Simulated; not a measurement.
# Quasiparticle gap of AlP (honeycomb monolayer)

Aim: the quasiparticle gap of AlP (honeycomb monolayer), starting from LDA.

Method: LDA, then G0W0 on it, plane waves, PAW.

## 1. Set-up

The cell holds 2 atoms: 1 Al and 1 P. Cell: a = 3.894 Å, b = 3.894 Å, c = 23.200 Å, α = 90.0°, β = 90.0°, γ = 120.0°. Vacuum lies along c.

The structure was relaxed with LDA. The runs that relaxed it are not among those shown. The Coulomb interaction is cut off across the vacuum.

## 2. The LDA band structure

Levels along a band path, at the cheap level, show where the edges lie and whether the meshes to come will hold them.

This step: DFT, LDA, plane waves, PAW; PAW set soft_1.

input.yaml

```yaml
crystal:
  lattice:
    - [3.8935174208, 0.0, 0.0]
    - [-1.9467587104, 3.3718849965, 0.0]
    - [0.0, 0.0, 23.2]
  atoms:
    - { symbol: Al, position: [0.3333333333, 0.6666666667, 0.4996058918] }
    - { symbol: P, position: [0.6666666667, 0.3333333333, 0.5003941082] }
  periodic: [true, true, false]
kpoints:
  mp_grid: { grid: [6, 6, 1] }
  band_path:
    path:
      - [0, 0, 0]
      - [0.5, 0, 0]
      - [0.3333333333333, 0.3333333333333, 0]
      - [0, 0, 0]
    npoints: 10
hamiltonian:
  xc: lda
  pseudopotentials: { kind: paw, paw: { folder: soft_1 }, xc_functional: pbe }
scf:
  occupations: { method: fermi_dirac, width: 0.02 }
  n_extra_bands: 4
output:
  eigenvalues: true
  write_density: true
  write_potential: true
  elf: true
  volumetric_format: npy
```

On the command line:

```sh
$ dft run input.yaml --threads 4 --pin off --max-ram 17510MiB --backend cpu --events-out ev --progress --plain --runs-dir out
```

Numbers of over 12 decimals in the logs are rounded to 6 here.

The program printed:

```text
scf.n_extra_bands = 4 over 4 filled bands (N_el = 8.0): the run solves 8 bands
Engine: dft, aarch64-unknown-linux-gnu
Pseudopotentials: kind: paw
Pseudopotential: Al, paw, valence charge 3, recommended cutoff 420 eV (normal), soft_1/Al.paw
Pseudopotential: P, paw, valence charge 5, recommended cutoff 420 eV (normal), soft_1/P.paw
Functional definition: SPW92
  exchange = slater_x
  correlation = pw_c
Crystal: 2 atoms, lattice volume = 304.581 Å³
Basis set: ecut = 420 eV, 6005 PW (Γ)
Bands: 8, of which v1, the nominal top of the filled ones, is band 4 counted from 1 (3 counted from 0)
Symmetry: 6 space group operations
Space group: P3m1 (ITA 156), of the structure as read, at distance tolerance 6.7e-5 Å
k-points: 7 of 36 (time reversal used)
Non-local potential: Al, projectors of the file, l = 0: 2, l = 1: 2, l = 2: 1
Non-local potential: P, projectors of the file, l = 0: 2, l = 1: 2, l = 2: 1
PAW form: soft (Blöchl's): semilocal exchange-correlation on the pseudo side does not see the compensation charge
PAW frozen core: Al, regenerated for the run's functional, and the local potential with it (the file was generated under x = pbe(κ = 0.804, μ = 0.219515), c = pbe(β = 0.066725))
PAW frozen core: P, regenerated for the run's functional, and the local potential with it (the file was generated under x = pbe(κ = 0.804, μ = 0.219515), c = pbe(β = 0.066725))
PAW one-centre angular grid: Al, 110 points (default); XC on 64 Gauss nodes
PAW one-centre angular grid: P, 110 points (default); XC on 64 Gauss nodes
Initial density: superposition of atomic densities (neutral atoms: chi_scale 0, normalization atom)
Initial wavefunctions: pseudopotential atomic-orbital guess
Functional: x = slater, c = lda
SCF iter   1: F=—  HF=-1239.556970 eV  |F-HF|=—  |Δ(HF+E_count)|=         —  Δρ=2.02e-2  dr2=2.26e0  ethr=3.10e-3  ⟨swp⟩=12.6  Hψ=823  notcnv=0
preconditioner: auto → none  [insulator: Δε(μ)=2.734 eV  Ē_g=9.659 eV  σ=0.020 eV  W_gap=1.00  n_scr=10 (ndim 8)  ℏωp=6.0 eV  f_vac=0.735  D(μ)=0.00/eV (n_scr^D=0)  ε∞_Penn≈1.4]
SCF iter   2: F=—  HF=-1238.816552 eV  |F-HF|=—  |Δ(HF+E_count)|=   7.40e-1  Δρ=7.72e-3  dr2=1.51e-1  ethr=3.10e-3  ⟨swp⟩=4.6  Hψ=222  notcnv=0
SCF iter   3: F=—  HF=-1238.769757 eV  |F-HF|=—  |Δ(HF+E_count)|=   4.68e-2  Δρ=3.20e-3  dr2=2.79e-2  ethr=1.88e-3  ⟨swp⟩=2.9  Hψ=110  notcnv=0
SCF iter   4: F=—  HF=-1238.766251 eV  |F-HF|=—  |Δ(HF+E_count)|=   3.51e-3  Δρ=1.53e-3  dr2=2.08e-2  ethr=3.49e-4  ⟨swp⟩=3.7  Hψ=135  notcnv=0
SCF iter   5: F=—  HF=-1238.761222 eV  |F-HF|=—  |Δ(HF+E_count)|=   5.03e-3  Δρ=3.82e-4  dr2=5.68e-4  ethr=2.60e-4  ⟨swp⟩=2.9  Hψ=105  notcnv=0
SCF iter   6: F=—  HF=-1238.761191 eV  |F-HF|=—  |Δ(HF+E_count)|=   3.11e-5  Δρ=6.09e-5  dr2=1.15e-5  ethr=7.10e-6  ⟨swp⟩=3.4  Hψ=148  notcnv=0
SCF iter   7: F=—  HF=-1238.761195 eV  |F-HF|=—  |Δ(HF+E_count)|=   3.35e-6  Δρ=2.62e-5  dr2=2.09e-6  ethr=1.44e-7  ⟨swp⟩=2.9  Hψ=96  notcnv=0
SCF iter   8: F=-1238.761194 eV  HF=-1238.761194 eV  |F-HF|=2.44e-8  |Δ(HF+E_count)|=   3.15e-7  Δρ=4.00e-6  dr2=5.19e-8  ethr=1.25e-9  ⟨swp⟩=5.3  Hψ=364  notcnv=0
SCF 1 converged in 8 iterations: F = -1238.761194 eV  dr2 = 5.19e-8
  greatest PAW one-centre occupation: 0.767 electrons in one spin orbital (limit 2), on the P atom at site 1 (counted from 0), in its partial waves of l = 0
NSCF: frozen V_eff on 31 k-points
WARN: The output density's exchange-correlation potential varies sharply where the density is thin. Do not read a vacuum level from v_tot or v_xc, or from such a field of the output density. On a cell that repeats whose density bears no net charge and no dipole along the vacuum's axis use v_es (v_loc + v_h of the components); under efield.dipole_correction with no amplitude use v_es + v_field, which holds any externa [...]
SCF converged after 8 iterations
Free energy (F): -1238.761194 eV
Harris-Foulkes:  -1238.761194 eV  (|F-HF|=2.44e-8)
Internal energy: -1238.761194 eV  (E = F + TS)
E sigma→0 (E₀):  -1238.761194 eV
Fermi energy:    -4.410215 eV
--- Per-component energies (eV) ---
  E_band       = -78.189346
  E_kinetic    = 90.603630
  E_local      = -2327.594711  (includes V_loc(G=0)·N_el)
  E_nonlocal   = 44.896770
  E_hartree    = 1107.668557
  E_xc         = -108.387556
  E_vxc        = -89.146450  (∫ρ·V_xc dr)
  E_paw        = -974.715645  (= ΣΔE_a)
  E_vpaw       = -12.288938  (= ΣTr[D̂ρ^β])
  E_aug_tail   = -0.000004  (compensation charges beyond the density's cutoff)
  E_ewald      = 928.594696
  E_core_change = 0.173068  (= ΣΔE_core)
  E_smearing   = -0.000000  (= −TS)
  E_closure    = 0.000000  (closes the sum)
  Σ components = -1238.761194   (vs F -1238.761194, Δ=0.00e0)
--- Band table (eV; the first three rows and the last of 7) ---
  k-point 0: bands = ["-16.2316", "-7.5361", "-6.4658", "-6.4658", "-3.1386", "-1.0818", "-0.9973", "-0.9973"]
  k-point 1: bands = ["-15.9784", "-7.9326", "-7.2557", "-6.7902", "-2.4170", "-1.2172 (-1.2172°)", "-0.3094", "-0.2207"]
  k-point 2: bands = ["-15.3290", "-9.9487", "-7.2923", "-6.4962", "-2.9576", "-1.9112", "-0.1777", "1.2443"]
  k-point 6: bands = ["-14.6299", "-10.6680", "-9.1428", "-5.5418", "-2.9439", "-0.2781", "0.4119", "0.7083"]
  ° read free of the cell's end (the report's vacuum.weakly_bound_levels)
```

Elapsed: 1.8 s, on 4 threads of Arm Neoverse V2, shared host; peak memory 0.41 GiB.

The column dr2 measures how far the density is from self-consistency, as an energy; F and HF (Harris–Foulkes) agree once it is small.

This step gave:

| Quantity | Value |
| --- | --- |
| filled bands | 4 |
| gap | 2.271 eV |
| valence top at | K |
| conduction bottom at | M |
| least direct gap | 2.597 eV |
| cell height | 23.2 Å |
| thickness between outer atoms | 0.01829 Å |
| ionisation potential (top face) | 5.566 eV |
| electron affinity (top face) | 3.295 eV |

The gap is indirect, with the least direct gap 0.33 eV higher.

Electronic bands along the path, in eV, zero at the top of the highest nominally filled band; v1 is the highest filled band, c1 the lowest empty one:

```
  point      v4     v3     v2     v1    c1    c2    c3    c4
      Γ  -10.69  -1.99  -0.92  -0.92  2.40  4.46  4.54  4.54
halfway  -10.14  -3.45  -1.52  -1.38  2.91  4.56  4.74  6.25
      M   -9.32  -5.37  -1.96  -0.33  2.27  2.53  6.82  7.32
halfway   -9.22  -5.25  -2.86  -0.19  2.59  3.77  6.13  6.84
      K   -9.09  -5.13  -3.60   0.00  2.60  5.26  5.95  6.25
halfway   -9.98  -3.75  -2.06  -1.19  4.06  4.26  4.47  5.51
      Γ  -10.69  -1.99  -0.92  -0.92  2.40  4.46  4.54  4.54
```

The electronic bands as a text plot (rows in eV, shown from -8.0 to 4.5 only):

```
    4.3 |+++++++++                  +             +++++++++++++++
    3.8 |           ++             +              ++  +++
    3.2 |     ++++    ++++        +            +++       ++++
    2.7 | ++++    ++++++  +++++++++++++++++++++              +++
    2.2 |+              +++++++                                 +
    1.7 |
    1.1 |
    0.6 |
    0.1 |                           *********
   -0.4 |               ************         *****
   -0.9 |*******    ****                          ****     ******
   -1.5 |   **  ******                                *****
   -2.0 |*******      **********                    **     ******
   -2.5 |                       ***               **     **
   -3.0 |       **                 **        *****    ***
   -3.6 |         **                 ********       **
   -4.1 |           **                            **
   -4.6 |             **                       ***
   -5.1 |               ***********************
   -5.6 |
   -6.2 |
   -6.7 |
   -7.2 |
   -7.7 |
         Γ                   M           K                      Γ
```

Electrostatic potential energy in the ca plane at fractional y = 0.333, with atoms of P within 0.2 Å of it. With pseudopotentials it is smooth inside the atoms' cores, unlike the true potential.

Ten even steps from '0' (-25 eV) to '9' (0 eV), each cell a mean:
```
99999999999999999999865679999999999999999999
99999999999999999998500048999999999999999999
99999999999999999997100007999999999999999999
99999999999999999997100007999999999999999999
99999999999999999998400038999999999999999999
99999999999999999999753579999999999999999999
99999999999999999999877789999999999999999999
99999999999999999998876788999999999999999999
99999999999999999998876788999999999999999999
99999999999999999999877789999999999999999999
```
Columns run along c (16.0 Å, from fractional 0.16 to 0.84 of the cell; values clipped at the 3rd and 97th percentile), rows up along a (3.9 Å). Atoms in or near the plane, at fractional coordinates: P at (0.50, 0.67).

Valence density in the ca plane at fractional y = 0.333, with atoms of P within 0.2 Å of it. It is the smooth field of the valence electrons, not physical close to the nuclei.

Ten steps, logarithmic in the rise over the least value, from '0' (0.00 e/Å³) to '9' (0.70 e/Å³), each cell a mean:
```
00000000000000001246789986431000000000000000
00000000000000001357999997532000000000000000
00000000000000012358998998642100000000000000
00000000000000012358997998642100000000000000
00000000000000001357999997532100000000000000
00000000000000001346899986431000000000000000
00000000000000001235678775421000000000000000
00000000000000001234566664321000000000000000
00000000000000001234566654321000000000000000
00000000000000001235677765421000000000000000
```
Columns run along c (16.0 Å, from fractional 0.16 to 0.84 of the cell), rows up along a (3.9 Å). Atoms in or near the plane, at fractional coordinates: P at (0.50, 0.67).

## 3. One-shot GW

G0W0 replaces the xc potential by the self-energy, built once from these orbitals. Only a window of levels is corrected, while the sums run over the empty bands that the input names. This step takes PAW set soft_1 files.

This step: G0W0 on LDA, plane waves, PAW; PAW set soft_1.

input.yaml, the sections that differ from step 2:

```yaml
kpoints:
  mp_grid: { grid: [6, 6, 1] }
scf:
  occupations: { method: fixed }
  convergence: { dr2_threshold: 1.0e-10 }
gw:
  n_empty_bands: 590
  ecut_chi: 90.0
  qp_bands: [v2, c2]
  qp_kpoints: band_edges
  screening: { model: contour_deformation }
# crystal, hamiltonian: as in step 2
# output: removed
```

The program printed:

```text
[...]
Crystal: 2 atoms, lattice volume = 304.581 Å³
Basis set: ecut = 420 eV, 6005 PW (Γ)
Bands: 8, of which v1, the nominal top of the filled ones, is band 4 counted from 1 (3 counted from 0)
[... 1 set-up line as in the run before ...]
[...]
k-points: 7 of 36 (time reversal used)
[...]
SCF iter   1: F=—  HF=-1239.555542 eV  |F-HF|=—  |Δ(HF+E_count)|=         —  Δρ=2.02e-2  dr2=2.26e0  ethr=3.10e-3  ⟨swp⟩=7.7  Hψ=525  notcnv=0  defer=10
[...]
SCF iter  11: F=-1238.761194 eV  HF=-1238.761194 eV  |F-HF|=2.64e-11  |Δ(HF+E_count)|=  1.25e-10  Δρ=1.19e-7  dr2=4.40e-11  ethr=1.25e-12  ⟨swp⟩=11.4  Hψ=462  notcnv=0
SCF 1 converged in 11 iterations: F = -1238.761194 eV  dr2 = 4.40e-11
[...]
NSCF: frozen V_eff on 7 k-points
G₀W₀ screening: q 1/7
[... further progress lines ...]
SCF converged after 11 iterations
Free energy (F): -1238.761194 eV
[...]
Internal energy: -1238.761194 eV  (E = F + TS)
E sigma→0 (E₀):  -1238.761194 eV
Fermi energy:    -5.541864 eV
[...]
--- Band table (eV; the first three rows and the last of 7) ---
[...]
° read free of the cell's end (the report's vacuum.weakly_bound_levels)
--- G₀W₀: contour deformation, 6 samples at zero and on the imaginary axis and 2 off it, 36 q-points, 590 empty bands' worth ---
  eigenvalues of the whole cell's RPA ε∞ on this k-mesh (on a slab, of 1 + 4πα/V) = 1.1202, 2.2427, 2.2427; static W/v taken at q = 0 is 0.642636
  gw.qp_kpoints: band_edges: 6 of 7 stored k-points solved, in 1 pass; an edge of the gap read off the rows below is read off those points alone
    valence top: of the k-points left out ik 4 came nearest to being solved in a further pass, in band 4 (counted from 1, as in the quasiparticle table): it holds the edge there only if its correction is more favourable than any solved in that band by at least 1.156 eV; those differ by 0.057 eV
    conduction bottom: of the k-points left out ik 4 came nearest to being solved in a further pass, in band 6 (counted from 1, as in the quasiparticle table): it holds the edge there only if its correction is more favourable than any solved in that band by at least 1.633 eV; those differ by 0.326 eV
    ik  band        ε_KS         Σx   Σc(E_QP)       V_xc       Z   E_QP_lin       E_QP  E_QP is
     0     3     -6.4659   -16.4104     1.3774   -14.1873  0.7305    -7.3313    -7.3117  root
     0     4     -6.4659   -16.4104     1.3774   -14.1873  0.7305    -7.3313    -7.3117  root
     0     5     -3.1387    -7.0535    -3.4591   -11.4358  0.7561    -2.1913    -2.2154  root
     0     6     -1.0817    -2.5924    -2.3227    -5.4930  0.8147    -0.4960    -0.5039  root
     1     3     -7.2558   -13.3536     2.0199   -10.4265  0.6841    -8.2137    -8.1629  root
     1     4     -6.7904   -16.2771     1.4750   -13.9461  0.7265    -7.6677    -7.6464  root
     1     5     -2.4171    -6.3422    -3.5804   -10.8152  0.7494    -1.4990    -1.5245  root
     1     6     -1.2172    -3.7427    -3.1169    -7.5700  0.7697    -0.4905    -0.5068  root
     2     3     -7.2924   -16.2349     1.6787   -13.6796  0.7193    -8.1941    -8.1691  root
     2     4     -6.4963   -13.3604     1.5544   -10.9029  0.7058    -7.4333    -7.3994  root
     2     5     -2.9576    -6.2452    -3.5904   -10.7701  0.7524    -1.9977    -2.0231  root
     2     6     -1.9112    -5.2653    -3.4932    -9.4929  0.7337    -1.1557    -1.1768  root
     3     3     -7.4985   -16.2495     1.7690   -13.5954  0.7163    -8.4097    -8.3836  root
     3     4     -5.8675   -13.8305     1.2986   -11.6410  0.7168    -6.7852    -6.7583  root
     3     5     -3.2706    -6.2458    -3.5025   -10.6779  0.7554    -2.3172    -2.3411  root
     3     6     -3.0129    -4.7629    -3.1541    -8.6373  0.7541    -2.2778    -2.2926  root
     5     3     -8.3134   -15.6699     2.0028   -12.8010  0.7008    -9.2113    -9.1795  root
     5     4     -5.9215   -13.6591     1.2818   -11.4914  0.7166    -6.8343    -6.8074  root
     5     5     -2.6723    -5.1042    -3.2946    -9.1258  0.7450    -1.9289    -1.9453  root
     5     6     -1.7142    -6.5046    -3.8920   -11.3007  0.7320    -0.7769    -0.8101  root
     6     3     -9.1429   -15.4258     2.4112   -12.1558  0.6779   -10.0417   -10.0018  root
     6     4     -5.5419   -14.1008     1.1636   -12.0598  0.7212    -6.4430    -6.4193  root
     6     5     -2.9439    -4.8687    -3.3291    -8.9289  0.7456    -2.1965    -2.2128  root
     6     6     -0.2781    -2.9276    -3.4184    -7.0203  0.7558     0.4212     0.3960  root
```

Run time: 4.1 min. Hardware: 4 threads; peak memory 5.9 GiB; 16 min of CPU time.

Numbers from this step:

| Item | Value |
| --- | --- |
| bands summed | 594 |
| plane waves in the screening matrix | 533 |
| q-points in the mesh | 36 |
| G0W0 gap on the mesh | 4.078 eV |
| k of the valence top | 0.3333, 0.3333, 0 |
| k of the conduction bottom | 0, -0.5, 0 |
| starting gap on the mesh | 2.271 eV |
| Z at the valence top | 0.7212 |
| Z at the conduction bottom | 0.7554 |
| least direct G0W0 gap on the computed points | 4.207 eV |

The gap on the mesh goes from 2.27 eV to 4.08 eV, a correction of +1.81 eV. Between the two edge states, bare exchange in place of the xc potential would open the gap by 6.47 eV, and correlation takes back 4.67 eV.

Limits: finite bands, cutoff and mesh; coarse mesh for a sheet. v1 is the top filled band, c1 the lowest empty one. The levels before and after the correction (eV, zero at the valence-band top of each column):

```
           conduction bottom  valence top
Kohn-Sham               2.27         0.00
     G0W0               4.08         0.00
```

```
                        level  occupation  energy (eV)
Kohn-Sham       (0 -0.5 0) v2           2       -1.957
Kohn-Sham       (0 -0.5 0) v1           2       -0.326
Kohn-Sham       (0 -0.5 0) c1           0        2.271
Kohn-Sham       (0 -0.5 0) c2           0        2.529
Kohn-Sham  (0.333 0.333 0) v2           2       -3.601
Kohn-Sham  (0.333 0.333 0) v1           2        0.000
Kohn-Sham  (0.333 0.333 0) c1           0        2.598
Kohn-Sham  (0.333 0.333 0) c2           0        5.264
     G0W0       (0 -0.5 0) v2           2       -1.964
     G0W0       (0 -0.5 0) v1           2       -0.339
     G0W0       (0 -0.5 0) c1           0        4.078
     G0W0       (0 -0.5 0) c2           0        4.127
     G0W0  (0.333 0.333 0) v2           2       -3.583
     G0W0  (0.333 0.333 0) v1           2        0.000
     G0W0  (0.333 0.333 0) c1           0        4.207
     G0W0  (0.333 0.333 0) c2           0        6.815
```

The parts of the quasiparticle energy at the two band edges (eV; QP = start + Σx + Σc − Vxc):

```
 run               edge  start      Σx     Σc     Vxc     Z     QP
G0W0        valence top  -5.54  -14.10   1.16  -12.06  0.72  -6.42
G0W0  conduction bottom  -3.27   -6.25  -3.50  -10.68  0.76  -2.34
```

## 4. Outcome

```
LDA gap              : 2.27 eV, indirect
G0W0 gap on the mesh : 4.08 eV, from k = (0.333, 0.333, 0.000) to k = (0.000, -0.500, 0.000)
GW settings          : 6×6×1 mesh, 590 empty bands, screening to 90 eV, PAW set soft_1 files
known limits         : not at the basis limit; coarse mesh for a sheet
```

**Reading.** The correction moves the gap on the mesh from 2.27 eV to 4.08 eV (+1.81 eV): the valence edge shifts by −0.88 eV and the conduction edge by +0.93 eV on the run's own scale; in a sheet such absolute shifts are far from their band limit. Z is 0.72 and 0.76 at the edges, as usual for well-defined quasiparticles. The GW step took 4.1 min, about 142 times the 1.8 s of the LDA step. The run is at finite bands, cutoff and mesh; with a second rung (594 bands and 90 eV gave 4.08 eV, 1088 bands and 135 eV 4.11 eV), a line in one over the bands estimates the limit at 4.16 eV on this mesh. The mesh in the plane is coarse for a sheet; gap and any exciton binding can still move on denser ones.

[Paths, hosts, dates, memory and timing lines, banners, echoed tables and standing remarks are left out of the program output.]

[Logs are printed without paths, hosts, clocks, repeated set-up lines and the standing remarks that a program may print on its own settings, such as how far it seeks lower states.]

[Runs of the session that timed out or met a known fault of the program may be left out.]

[Cells called generated may have been cut or substituted from an entry of the Crystallography Open Database or the Materials Project.]

[Hosts, paths, dates, database ids (printed as entryN), source tags and the programs' standing remarks are cut or masked in the printed files.]
